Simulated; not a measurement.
# Ba on Zr(0001): change of the work function, part 3 of 5

Wanted: Δφ(θ) for Ba/Zr(0001), starting from the fcc site.

Plane-wave DFT, PBE, built-in PAW (the session's first sound run).

So far, work function, upper face (eV): step 2 (the clean slab) 4.17; step 3 (37 atoms, coverage 0.111 ML, cell 3x3) 2.50.

## (4) The covered slab, k-mesh 6×6×1, coverage 0.25 ML

System of this step: Ba/Zr(0001). The cell holds 17 atoms: 16 Zr and 1 Ba. Cell: a = 6.460 Å, b = 6.460 Å, c = 29.326 Å, α = 90.0°, β = 90.0°, γ = 60.0°. Vacuum lies along c.

Another coverage, to see how the dipoles act on each other as their distance changes.

The input, input.yaml:

```yaml
crystal:
  lattice:
    - [6.46, 0.0, 0.0]
    - [3.23, 5.5945241084, 0.0]
    - [0.0, 0.0, 29.3260069831]
  atoms:
    - { symbol: Zr, position: [0.3333333333, 0.3333333333, 0.3068948325] }
    - { symbol: Zr, position: [0.0, 0.0, 0.3946222548] }
    - { symbol: Zr, position: [0.3333333333, 0.3333333333, 0.4857182193] }
    - { symbol: Zr, position: [0.0, 0.0, 0.56878766] }
    - { symbol: Zr, position: [0.3333333333, 0.8333333333, 0.3068948325] }
    - { symbol: Zr, position: [0.0, 0.5, 0.3946222548] }
    - { symbol: Zr, position: [0.3333333333, 0.8333333333, 0.4857182193] }
    - { symbol: Zr, position: [0.0, 0.5, 0.56878766] }
    - { symbol: Zr, position: [0.8333333333, 0.3333333333, 0.3068948325] }
    - { symbol: Zr, position: [0.5, 0.0, 0.3946222548] }
    - { symbol: Zr, position: [0.8333333333, 0.3333333333, 0.4857182193] }
    - { symbol: Zr, position: [0.5, 0.0, 0.56878766] }
    - { symbol: Zr, position: [0.8333333333, 0.8333333333, 0.3068948325] }
    - { symbol: Zr, position: [0.5, 0.5, 0.3946222548] }
    - { symbol: Zr, position: [0.8333333333, 0.8333333333, 0.4857182193] }
    - { symbol: Zr, position: [0.5, 0.5, 0.56878766] }
    - { symbol: Ba, position: [0.1666666667, 0.1666666667, 0.6931051675] }
kpoints:
  mp_grid: { grid: [6, 6, 1] }
hamiltonian:
  xc: pbe
scf:
  occupations: { method: fermi_dirac, width: 0.1 }
  convergence: { dr2_threshold: 1.0e-08 }
efield:
  axis: 3
  dipole_correction: true
  ramp_position: 0.97
  ramp_width: 0.06
relax:
  f_tol: 0.02
  max_steps: 60
  constraints: [{ sites: [0, 1, 4, 5, 8, 9, 12, 13] }]
output:
  bader: true
  dos: { projected: true, e_range: [-8, 4] }
  write_potential: true
  write_density: true
  volumetric_format: npy
  elf: true
```

On the command line:

```console
dft run input.yaml --threads 4 --pin off --max-ram 12288MiB --backend cpu --events-out ev --progress --plain --runs-dir out
```

Numbers of over 12 decimals in the logs are rounded to 6 here.

Log:

```text
[...]
Crystal: 17 atoms, lattice volume = 1059.860 Å³
Basis set: ecut = 420 eV, 20715 PW (Γ), exchange–correlation on 90×90×400 points (8 copies of the dense FFT grid, shifted against one another)
Bands: 122, of which v1, the nominal top of the filled ones, is band 101 counted from 1 (100 counted from 0)
Symmetry: 6 space group operations
[...]
k-points: 7 of 36 (time reversal used)
[...]
SCF iter   1: F=—  HF=-72890.676272 eV  |F-HF|=—  |Δ(HF+E_count)|=         —  Δρ=2.36e-2  dr2=5.08e2  ethr=1.77e-3  p=0.920 e·Å  D=1.57e-1 V/Å  ΔV_dip=-4.61 eV  dr2_dipole=4.27e2  V_vac-E_F(+/−)=-0.13/4.48 eV  ⟨swp⟩=20.4  Hψ=6625  notcnv=0
[...]
SCF iter  13: F=-72884.414480 eV  HF=-72884.414480 eV  |F-HF|=5.82e-11  |Δ(HF+E_count)|=   1.13e-8  Δρ=2.19e-7  dr2=1.61e-9  ethr=4.95e-12  p=0.394 e·Å  D=6.72e-2 V/Å  ΔV_dip=-1.97 eV  dr2_dipole=7.89e-11  V_vac-E_F(+/−)=2.21/4.18 eV  ⟨swp⟩=14.1  Hψ=7394  notcnv=0
SCF 1 converged in 13 iterations: F = -72884.414480 eV  dr2 = 1.61e-9
[...]
relax step   1: F+E_penalty+E_count = -72884.41448043 eV  Δ(F+E_penalty+E_count) = +0.000e0 eV  max|allowed force component| = 1.016e0 eV/Å  Δτ_max = 0.0000 Å  (13 SCF iters, accepted)
[...]
SCF iter  10: F=-72884.621698 eV  HF=-72884.621698 eV  |F-HF|=5.37e-9  |Δ(HF+E_count)|=   1.23e-8  Δρ=4.72e-7  dr2=6.43e-9  ethr=4.95e-12  p=0.426 e·Å  D=7.27e-2 V/Å  ΔV_dip=-2.13 eV  dr2_dipole=5.60e-10  V_vac-E_F(+/−)=2.05/4.18 eV  ⟨swp⟩=13.3  Hψ=7291  notcnv=0
SCF 2 converged in 10 iterations: F = -72884.621698 eV  dr2 = 6.43e-9
[...]
relax step   2: F+E_penalty+E_count = -72884.62169757 eV  Δ(F+E_penalty+E_count) = -2.072e-1 eV  max|allowed force component| = 9.333e-1 eV/Å  Δτ_max = 0.1970 Å  (10 SCF iters, accepted)
[...]
SCF iter   9: F=-72884.790074 eV  HF=-72884.790074 eV  |F-HF|=2.46e-9  |Δ(HF+E_count)|=   1.32e-8  Δρ=5.06e-7  dr2=6.41e-9  ethr=4.95e-12  p=0.440 e·Å  D=7.52e-2 V/Å  ΔV_dip=-2.20 eV  dr2_dipole=9.38e-11  V_vac-E_F(+/−)=1.97/4.18 eV  ⟨swp⟩=10.9  Hψ=6593  notcnv=0
SCF 3 converged in 9 iterations: F = -72884.790074 eV  dr2 = 6.41e-9
relax step   3: F+E_penalty+E_count = -72884.79007449 eV  Δ(F+E_penalty+E_count) = -1.684e-1 eV  max|allowed force component| = 5.338e-1 eV/Å  Δτ_max = 0.1950 Å  (9 SCF iters, accepted)
[...]
relax step   4: F+E_penalty+E_count = -72884.85333512 eV  Δ(F+E_penalty+E_count) = -6.326e-2 eV  max|allowed force component| = 6.247e-2 eV/Å  Δτ_max = 0.1989 Å  (9 SCF iters, accepted)
[...]
relax step   5: F+E_penalty+E_count = -72884.85692132 eV  Δ(F+E_penalty+E_count) = -3.586e-3 eV  max|allowed force component| = 2.757e-2 eV/Å  Δτ_max = 0.0435 Å  (9 SCF iters, accepted)
SCF iter   1: F=—  HF=-72884.858402 eV  |F-HF|=—  |Δ(HF+E_count)|=         —  Δρ=1.93e-4  dr2=5.44e-3  ethr=4.08e-5  p=0.436 e·Å  D=7.45e-2 V/Å  ΔV_dip=-2.18 eV  dr2_dipole=1.21e-3  V_vac-E_F(+/−)=2.00/4.18 eV  ⟨swp⟩=2.1  Hψ=1154  notcnv=0
[...]
SCF iter   7: F=-72884.857284 eV  HF=-72884.857284 eV  |F-HF|=8.73e-11  |Δ(HF+E_count)|=  2.33e-10  Δρ=3.07e-7  dr2=2.01e-9  ethr=4.95e-12  p=0.436 e·Å  D=7.44e-2 V/Å  ΔV_dip=-2.18 eV  dr2_dipole=7.96e-11  V_vac-E_F(+/−)=2.00/4.18 eV  ⟨swp⟩=10.6  Hψ=6296  notcnv=0
SCF 6 converged in 7 iterations: F = -72884.857284 eV  dr2 = 2.01e-9
relax step   6: F+E_penalty+E_count = -72884.85728386 eV  Δ(F+E_penalty+E_count) = -3.625e-4 eV  max|allowed force component| = 4.313e-3 eV/Å  Δτ_max = 0.0066 Å  (7 SCF iters, accepted)
[...]
SCF converged after 7 iterations
Free energy (F): -72884.857284 eV
[...]
Internal energy: -72883.970622 eV  (E = F + TS)
E sigma→0 (E₀):  -72884.413953 eV
Entropy (-TS):   -0.886662 eV (-52.157 meV/atom)
Fermi energy:    3.530862 eV
Dipole field:    D = 0.074377 V/Å  (p = 0.435639 e·Å, saw-weighted, corrected)
Work function:   Φ+ = 2.0025 eV   Φ− = 4.1837 eV
[...]
--- Forces (eV/Å), atoms counted from 1 ---
  atom   1  Zr    -0.00456242    -0.00263411     0.42160415
  atom   2  Zr    -0.00746939    -0.00431246    -0.43652858
  atom   3  Zr    -0.00306971    -0.00177230    -0.00296211
  atom   4  Zr     0.00202195     0.00116737    -0.00209839
  atom   5  Zr    -0.00000000     0.00526823     0.42160415
  atom   6  Zr     0.00000000     0.00862491    -0.43652858
  atom   7  Zr     0.00000000     0.00354460    -0.00296211
  atom   8  Zr    -0.00000000    -0.00233475    -0.00209839
  atom   9  Zr     0.00456242    -0.00263411     0.42160415
  atom  10  Zr     0.00746939    -0.00431246    -0.43652858
  atom  11  Zr     0.00306971    -0.00177230    -0.00296211
  atom  12  Zr    -0.00202195     0.00116737    -0.00209839
  atom  13  Zr    -0.00000000    -0.00000000     0.41962757
  atom  14  Zr     0.00000000     0.00000000    -0.36987933
  atom  15  Zr     0.00000000    -0.00000000     0.00243443
  atom  16  Zr    -0.00000000     0.00000000     0.00431293
  atom  17  Ba     0.00000000    -0.00000000     0.00344768
  max |Σ_I F_I| component: 1.15e-5 eV/Å
--- Band table (eV; the first three rows and the last of 7) ---
  k-point 0: bands = [... 97 lower, 3.4818, 3.9569, 4.0695, 4.1071, 4.1071, 4.1259, 4.3370, 4.3688, ... 17 higher]
  k-point 1: bands = [... 97 lower, 3.4672, 3.8355, 3.8738, 3.9390, 3.9404, 3.9610, 4.0757, 4.1572, ... 17 higher]
  k-point 2: bands = [... 97 lower, 3.3754, 3.4032, 3.5323, 3.5448, 3.5729, 3.6551, 3.7610, 3.8524, ... 17 higher]
  k-point 6: bands = [... 97 lower, 3.0564, 3.0568, 3.0976, 3.1048, 3.1611, 3.4370, 3.5737, 3.5747, ... 17 higher]
--- Relaxed structure (6 steps of the walk, 6 accepted, 0 SCFs on fresh bases) ---
  F+E_penalty+E_count = -72884.85728386 eV   max|allowed force component| = 4.313e-3 eV/Å
  atoms:
    - { symbol: Zr, position: [0.333333, 0.333333, 0.3068948325] }
[...]
- { symbol: Zr, position: [0.335915, 0.335915, 0.485427] }
    - { symbol: Zr, position: [0.00223788, 0.00223788, 0.568839] }
    - { symbol: Zr, position: [0.333333, 0.833333, 0.3068948325] }
    - { symbol: Zr, position: [-5.551115123125783e-17, 0.500000, 0.3946222548] }
    - { symbol: Zr, position: [0.335915, 0.828171, 0.485427] }
    - { symbol: Zr, position: [0.00223788, 0.495524, 0.568839] }
    - { symbol: Zr, position: [0.833333, 0.333333, 0.3068948325] }
    - { symbol: Zr, position: [0.5, 2.6667121670171407e-17, 0.3946222548] }
    - { symbol: Zr, position: [0.828171, 0.335915, 0.485427] }
    - { symbol: Zr, position: [0.495524, 0.00223788, 0.568839] }
    - { symbol: Zr, position: [0.833333, 0.833333, 0.3068948325] }
    - { symbol: Zr, position: [0.500000, 0.500000, 0.3946222548] }
    - { symbol: Zr, position: [0.833333, 0.833333, 0.484113] }
    - { symbol: Zr, position: [0.500000, 0.500000, 0.574859] }
    - { symbol: Ba, position: [0.166667, 0.166667, 0.673559] }
--- Bader charges: 17 sites ---
  site symbol  charge [e]  shift [e]
     0     Zr     -0.0665     0.0000
     1     Zr      0.0762     0.0000
     2     Zr      0.0978     0.0000
     3     Zr     -0.3542     0.0000
     4     Zr     -0.0665     0.0000
     5     Zr      0.0772     0.0000
     6     Zr      0.0978     0.0000
     7     Zr     -0.3542     0.0000
     8     Zr     -0.0665     0.0000
     9     Zr      0.0772     0.0000
    10     Zr      0.0978     0.0000
    11     Zr     -0.3542     0.0000
    12     Zr     -0.0683     0.0000
    13     Zr      0.0474     0.0000
    14     Zr      0.0239     0.0000
    15     Zr     -0.0406     0.0000
    16     Ba      0.7756     0.0000
  estimated error of the sums over rays = 6.7e-4 e
```

Run time: 4.1 min. Hardware: 4 threads of Arm Neoverse V1, shared host; peak memory 3.1 GiB.

The steps of the relaxation:

```tsv
step	energy less that of the first step (eV)	largest force component (eV/Å)
1	0.0000	1.0156
2	-0.2072	0.9333
3	-0.3756	0.5338
4	-0.4389	0.0625
5	-0.4424	0.0276
6	-0.4428	0.0043
```

Forces are held to the 6 operations that the run works with; a distortion that breaks them can't arise in this run.

The atoms that moved most (Å):

```tsv
atom	dx	dy	dz	length
Ba17	0.000	0.000	-0.573	0.573
Zr16	0.000	0.000	0.178	0.178
Zr15	0.000	0.000	-0.047	0.047
Zr3	0.025	0.014	-0.009	0.030
Zr11	-0.025	0.014	-0.009	0.030
Zr7	0.000	-0.029	-0.009	0.030
Zr4	0.022	0.013	0.001	0.025
Zr12	-0.022	0.013	0.001	0.025
```

Final coordinates:

```cif
data_structure
_symmetry_space_group_name_H-M 'P 1'
_symmetry_Int_Tables_number 1
_cell_length_a 6.4600
_cell_length_b 6.4600
_cell_length_c 29.3260
_cell_angle_alpha 90.000
_cell_angle_beta 90.000
_cell_angle_gamma 60.000
_cell_volume 1059.86
loop_
_atom_site_label
_atom_site_type_symbol
_atom_site_fract_x
_atom_site_fract_y
_atom_site_fract_z
_atom_site_occupancy
Zr1 Zr 0.33333 0.33333 0.30689 1
Zr2 Zr 0.00000 0.00000 0.39462 1
Zr3 Zr 0.33591 0.33591 0.48543 1
Zr4 Zr 0.00224 0.00224 0.56884 1
Zr5 Zr 0.33333 0.83333 0.30689 1
Zr6 Zr 0.00000 0.50000 0.39462 1
Zr7 Zr 0.33591 0.82817 0.48543 1
Zr8 Zr 0.00224 0.49552 0.56884 1
Zr9 Zr 0.83333 0.33333 0.30689 1
Zr10 Zr 0.50000 0.00000 0.39462 1
Zr11 Zr 0.82817 0.33591 0.48543 1
Zr12 Zr 0.49552 0.00224 0.56884 1
Zr13 Zr 0.83333 0.83333 0.30689 1
Zr14 Zr 0.50000 0.50000 0.39462 1
Zr15 Zr 0.83333 0.83333 0.48411 1
Zr16 Zr 0.50000 0.50000 0.57486 1
Ba17 Ba 0.16667 0.16667 0.67356 1
```

Numbers from this step:

```
energy at zero smearing        : -72884.4140 eV
work function, upper face      : 2.002 eV
work function, lower face      : 4.184 eV
dipole along the normal        : 0.4356 e·Å
step between the vacuum levels : -2.181 eV
```

Running mean over 2.573 Å of the planar mean; the ramp of the sawtooth is left out. The electron's electrostatic potential energy less the Fermi level by z:

```tsv
z (Å)	electron's electrostatic potential energy less the Fermi level (eV)
3.5	4.18
4.0	4.18
4.5	4.17
5.0	4.15
5.5	4.09
6.0	3.92
6.5	3.44
7.0	2.13
7.5	-0.996
8.0	-5.12
8.5	-7.75
9.0	-8.44
9.5	-8.42
10.0	-8.31
10.5	-8.27
11.0	-8.28
11.5	-8.27
12.0	-8.17
12.5	-7.87
13.0	-7.74
13.5	-8.00
14.0	-8.27
14.5	-8.44
15.0	-8.73
15.5	-8.88
16.0	-8.69
16.5	-8.46
17.0	-8.09
17.5	-6.65
18.0	-3.73
18.5	-1.12
19.0	-0.425
19.5	-0.679
20.0	-0.894
20.5	-0.678
21.0	0.0380
21.5	0.900
22.0	1.51
22.5	1.78
23.0	1.90
23.5	1.95
24.0	1.98
24.5	1.99
25.0	2.00
25.5	2.00
26.0	2.00
```

The density of states has structure finer than the step of the table below, so its rows give means over 0.25 eV, whole bins alone (the curve runs from -8 to 1.02 eV). Peaks (eV: height): -1.080: 39.4, -0.900: 46.3, -0.810: 49.7, 0.240: 44.7, 0.720: 51.0, 0.840: 46.8, 0.960: 70.8.

The density of states by energy, zero at the Fermi level; means over each step:

energy (eV), density of states (states/eV a cell) and a bar:
```
    -5.50        0.0 
    -5.25        0.2 
    -5.00        1.1 #
    -4.75        1.2 #
    -4.50        1.2 #
    -4.25        2.2 ##
    -4.00        3.2 ###
    -3.75        2.7 ##
    -3.50        2.4 ##
    -3.25        7.3 ######
    -3.00        3.8 ###
    -2.75       13.0 ###########
    -2.50       15.3 #############
    -2.25       19.8 #################
    -2.00       24.5 #####################
    -1.75       15.9 ##############
    -1.50       16.0 ##############
    -1.25       21.9 ###################
    -1.00       28.6 #########################
    -0.75       27.1 #######################
    -0.50       12.3 ###########
    -0.25       26.1 ######################
     0.00       24.2 #####################
     0.25       31.0 ###########################
     0.50       28.0 ########################
     0.75       34.8 ##############################
```

Projected DOS per atom over height of the atomic layer and energy from the Fermi level. Layers: Zr4 Zr4 Zr4 Zr4 Ba from below.

Ten even steps from '_' (0.00 states/eV) to '@' (2.19 states/eV), each cell a mean:
```
%%%%##%%..
@@++**%%::
@@++++##..
##==--++..
####**##==
**++++##::
========__
++**##++__
--++++==__
::----::__
........__
__________
__________
__________
__________
__________
__________
__________
__________
__________
__________
__________
```
Columns: height of the atomic layer (Å) from 9 to 19.8 (not evenly spaced); rows upwards: energy from the Fermi level (eV) from -7.96 to 1.04.

Valence density in the ca plane at fractional y = 0.000, with atoms of Zr within 0.2 Å of it. It is the smooth field of the valence electrons, not physical close to the nuclei.

Ten steps, logarithmic in the rise over the least value, from '0' (0.0 e/Å³) to '9' (3.9 e/Å³), each cell a mean:
```
46999974333333458999732111000000000000000000
34788753333443346887531110000000000000000000
33455433344544334554321110000000000000000000
33333333345654333333221110000000000000000000
33333333345654333333221110000000000000000000
33455433344544334554321110000000000000000000
34788753333443346887532110000000000000000000
46999974333333458999732111000000000000000000
46999974333334469999742111111000000000000000
35899864333333458999632222322100000000000000
34577643334443345776432234543210000000000000
33344333345554334444332345665310000000000000
33333333345654333333332346665321000000000000
33344333345554334444332345665310000000000000
34577643334443345776432234443210000000000000
35899864333333458999632222222100000000000000
46999974333334469999742111111000000000000000
```
Columns run along c (16.0 Å, from fractional 0.35 to 0.90 of the cell), rows up along a (6.5 Å). Atoms in or near the plane, at fractional coordinates: Zr at (0.39, 0.00), Zr at (0.57, 0.00), Zr at (0.39, 0.50), Zr at (0.57, 0.50).

ELF in the ca plane at fractional y = 0.000, with atoms of Zr within 0.2 Å of it. It is the smooth field of the valence electrons, not physical close to the nuclei.

Ten even steps from '0' (0.00) to '9' (0.87), each cell a mean:
```
24865852466677438768611221000000110000000000
22588622332234325887311332211111000000000000
32233223212222322232123444322111000000000000
34322244213431243222345554432211000000000000
34322244213431243222345554432211000000000000
32233223212222322332123444322111000000000000
22588622332234325887311332111111000000000000
24865852466677438758611221000000111000000000
25843862477787448428721110000000111100000000
23788842454456327878511112332101122211000000
32366422322223323664222125886311122221000000
33222233212321232222343258998521123321100000
35422344213431244223453269998631123332100000
33222233212321232222343258998521123321100000
31366412321223323664222125886311122221000000
23788842454456327888511101332100122210000000
25842862477787448427721100000000111100000000
```
Columns run along c (16.0 Å, from fractional 0.35 to 0.90 of the cell), rows up along a (6.5 Å). Atoms in or near the plane, at fractional coordinates: Zr at (0.39, 0.00), Zr at (0.57, 0.00), Zr at (0.39, 0.50), Zr at (0.57, 0.50).

Electrostatic potential energy in the ca plane at fractional y = 0.000, with atoms of Zr within 0.2 Å of it. With pseudopotentials it is smooth inside the atoms' cores, unlike the true potential.

Values in eV, 9 rows by 16 columns, each cell a mean:
```
-10 -50 -10   4   4  -5 -48 -16   5   6   6   6   6   6   6   6
  2  -5   2  -2  -5   3  -4   2   7   7   7   6   6   6   6   6
  3   0   3  -4  -7   3   0   4   7   7   7   6   6   6   6   6
 -7 -40  -7   3   2  -3 -37 -11   6   6   6   6   6   6   6   6
-16 -62 -16   5   5  -9 -60 -24   4   3   4   5   6   6   6   6
 -3 -25  -3   2   0  -1 -26  -6   2  -5  -1   4   6   6   6   6
  4   2   4  -3  -7   3   2   4   1 -18  -7   4   6   6   6   6
  0 -14   0   0  -2   1 -15  -2   2  -9  -3   4   6   6   6   6
-14 -59 -14   5   5  -8 -58 -22   4   2   3   5   6   6   6   6
```
Columns run along c (16.0 Å, from fractional 0.35 to 0.90 of the cell; values clipped at the 3rd and 97th percentile), rows up along a (6.5 Å). Atoms in or near the plane, at fractional coordinates: Zr at (0.39, 0.00), Zr at (0.57, 0.00), Zr at (0.39, 0.50), Zr at (0.57, 0.50).

The relaxation took 6 steps and lowered the energy by 0.44 eV; the largest force on the free atoms ends at 0.0043 eV/Å.

By hand: a sheet of dipoles makes a step −p/(ε₀A) in the electron's potential. With e/ε₀ = 180.95 V·Å, p = 0.4356 e·Å and A = 36.14 Å², that is −180.95 × (0.4356) / 36.14 = -2.181 eV, and the two vacuum levels of the run differ by -2.181 eV.

The covered face has 2.00 eV, -2.16 eV against the clean one; the bare back face has moved by +0.00 eV, a measure of how thin the slab is.

## (5) Work function against coverage

This step: plane-wave DFT, PBE, built-in PAW; work function against coverage.

The runs are now put side by side.

This step gave:

```
work function of the clean face     : 4.166 eV
largest change of the work function : -2.164 eV
```

Work function of the covered face against coverage:

```tsv
coverage (adsorbates/nm²)	work function of the covered face (eV)
0.00	4.17
1.23	2.50
2.77	2.00
```

The dipole per adsorbate comes from the change of the cell's dipole. Coverage, by row:

```tsv
coverage (1/nm²)	coverage (ML)	work function (eV)	change (eV)	dipole per adsorbate, positive end outwards (debye)	mean height of the added atoms over the highest substrate atom (Å)
1.23	0.1111	2.501	-1.665	3.612	2.904
2.767	0.25	2.002	-2.164	2.077	2.894
```

[end of part 3 of 5]

[Logs are printed without paths, hosts, clocks, repeated set-up lines and the standing remarks that a program may print on its own settings, such as how far it seeks lower states.]

[Hosts, paths, dates, database ids (printed as entryN), source tags and the programs' standing remarks are cut or masked in the printed files.]

[Maps of the electrostatic potential energy from the program leave out the sawtooth potential of an applied field or a dipole correction, so their vacuum need not be flat; planar profiles and work functions include it.]

[The density of states shown here was stored with 400 of the rows of the run's finer table, so its peaks can read low, often by over a quarter, or be missed, and its means over a window can be off by a tenth or more.]
